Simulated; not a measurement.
# Wurtzite SiC: a series in atoms in the cell

Do the results settle as the cell grows, and how fast does the cost rise?

Computed with an electronic-structure code: Kohn-Sham DFT, LDA, PAW (set soft_2). Every run is a single point, with the atoms held where the recipe put them (cutoff of the plane-wave runs 420 eV, gaussian smearing of 0.05 eV).

First member: wurtzite SiC (a = 3.076 Å, c = 5.048 Å), 3 x 3 x 1 conventional cells; ideal positions.

Last member: wurtzite SiC (a = 3.076 Å, c = 5.048 Å), 3 x 3 x 16 conventional cells; ideal positions.

The members:

| atoms in the cell | reduced formula | atoms | valence electrons | k-mesh | basis | density (g/cm³) |
| --- | --- | --- | --- | --- | --- | --- |
| 36 | SiC | 36 | 144 | 1×1×1 | plane waves | 3.22 |
| 72 | SiC | 72 | 288 | 1×1×1 | plane waves | 3.22 |
| 144 | SiC | 144 | 576 | 1×1×1 | plane waves | 3.22 |
| 252 | SiC | 252 | 1008 | 1×1×1 | plane waves | 3.22 |
| 396 | SiC | 396 | 1584 | 1×1×1 | plane waves | 3.22 |
| 576 | SiC | 576 | 2304 | 1×1×1 | plane waves | 3.22 |

The input of the first member, without its atom lines; other members have their own cell and atoms, and may differ in mesh, basis and outputs:

```yaml
crystal:
  lattice:
    - [9.228, 0.0, 0.0]
    - [-4.614, 7.99168, 0.0]
    - [0.0, 0.0, 5.048]
  atoms:
    [... 36 lines ...]
kpoints:
  mp_grid: { grid: [1, 1, 1] }
hamiltonian:
  xc: lda
scf:
  occupations: { method: gaussian, width: 0.05 }
output:
  forces: true
  stress: true
  populations: true
  dos:
    method: { smearing: { sigma: 0.1 } }
    de: 0.1
    projected: { site_lists: { C: [C], Si: [Si] } }
  eigenvalues: true
```

Q: What do these runs give, and what do they cost?

Results; charges are mean Löwdin charges in e:

| atoms in the cell | energy less the largest cell's (meV/atom) | pressure (GPa) | r.m.s. force (eV/Å) | gap (eV) | q(C) | q(Si) |
| --- | --- | --- | --- | --- | --- | --- |
| 36 | -104.4 | -3.54 | 0.392 | 2.04 | -0.98 | +1.06 |
| 72 | -5.0 | -3.47 | 0.138 | 2.05 | -0.99 | +1.07 |
| 144 | 0.4 | -3.50 | 0.116 | 2.05 | -0.99 | +1.07 |
| 252 | 0.0 | -3.50 | 0.117 | 2.05 | -0.99 | +1.07 |
| 396 | 0.0 | -3.49 | 0.117 | 2.05 | -0.99 | +1.07 |
| 576 | 0.0 | -3.50 | 0.115 | 2.05 | -0.99 | +1.07 |

The gap is that between the highest filled and lowest empty Kohn-Sham level on the run's k-points, and local or semilocal functionals tend to put gaps under measured ones. The projection misses up to 0.040 e an atom, so the charges add up to more than the cell's charge.

Bonds in each cell, which the recipe sets and DFT didn't move; cutoffs follow each cell's own g(r) within set bounds (mean length in Å, and neighbours of the second kind about the first):

| atoms in the cell | C-Si length | C-Si count |
| --- | --- | --- |
| 36 | 1.887 | 4.00 |
| 72 | 1.887 | 4.00 |
| 144 | 1.887 | 4.00 |
| 252 | 1.887 | 4.00 |
| 396 | 1.887 | 4.00 |
| 576 | 1.887 | 4.00 |

Cost on 1 × NVIDIA GB200 with 32 threads of Arm Neoverse V2, shared host:

| atoms in the cell | atoms | basis | k-mesh | SCF cycles | time | host memory (GiB) | planned on the GPU (GiB) | Δ force from the first basis (meV/Å) |
| --- | --- | --- | --- | --- | --- | --- | --- | --- |
| 36 | 36 | plane waves | 1×1×1 | 7 | 1.7 s | 0.95 | 2.7 | - |
| 36 | 36 | support functions | 1×1×1 | 9 | 1.6 s | 0.84 | 1.3 | 0.58 |
| 72 | 72 | plane waves | 1×1×1 | 6 | 1.2 s | 1.1 | - | - |
| 72 | 72 | support functions | 1×1×1 | 9 | 2.1 s | 0.93 | 2.4 | 0.48 |
| 144 | 144 | plane waves | 1×1×1 | 6 | 1.7 s | 1.2 | - | - |
| 144 | 144 | support functions | 1×1×1 | 9 | 3.4 s | 1.1 | 4.2 | 0.50 |
| 252 | 252 | plane waves | 1×1×1 | 6 | 2.7 s | 1.4 | - | - |
| 252 | 252 | support functions | 1×1×1 | 9 | 4.3 s | 1.3 | 6.1 | 2.2 |
| 396 | 396 | plane waves | 1×1×1 | 7 | 4.7 s | 2.0 | - | - |
| 396 | 396 | support functions | 1×1×1 | 9 | 6.1 s | 1.3 | 8.5 | 3.2 |
| 576 | 576 | plane waves | 1×1×1 | 6 | 7.3 s | 3.3 | - | - |
| 576 | 576 | support functions | 1×1×1 | 9 | 8.3 s | 1.8 | 11 | 0.50 |
| 576 | 576 | support functions, truncated | 1×1×1 | 9 | 6.4 s | 1.6 | 11 | 0.48 |

Times include the outputs that each run asked for, on hosts shared with other jobs.

The energy per atom of the smallest cell lies 104.4 meV below that of the largest; what changes from cell to cell is the k-sampling. The two largest cells differ by 0.0 meV/atom. The gap goes from 2.04 eV at 36 to 2.05 eV at 576 atoms; some meshes are coarse and needn't hold the band edges. The pressure stays at -3.5 GPa. With plane waves the wall time grows about as the 1.1 power of the atom count between 144 and 576 atoms. Runs this short hold fixed overheads, which flatten the slope. With support functions the wall time grows about as the 0.7 power of the atom count between 144 and 576 atoms. Support functions take 0.96 to 2.0 times the wall time of plane waves (the times hold unlike extra outputs). The r.m.s. force goes from 0.39 eV/Å at 36 to 0.12 eV/Å at 576 atoms. Along some axis the sampled length (cell times mesh) is the same in the first and the last member, so the sampling there doesn't improve.

Left out: runs at 1692 (crashed).

[Logs are printed without paths, hosts, clocks, repeated set-up lines and the standing remarks that a program may print on its own settings, such as how far it seeks lower states.]

[Hosts, paths, dates, database ids (printed as entryN), source tags and the programs' standing remarks are cut or masked in the printed files.]
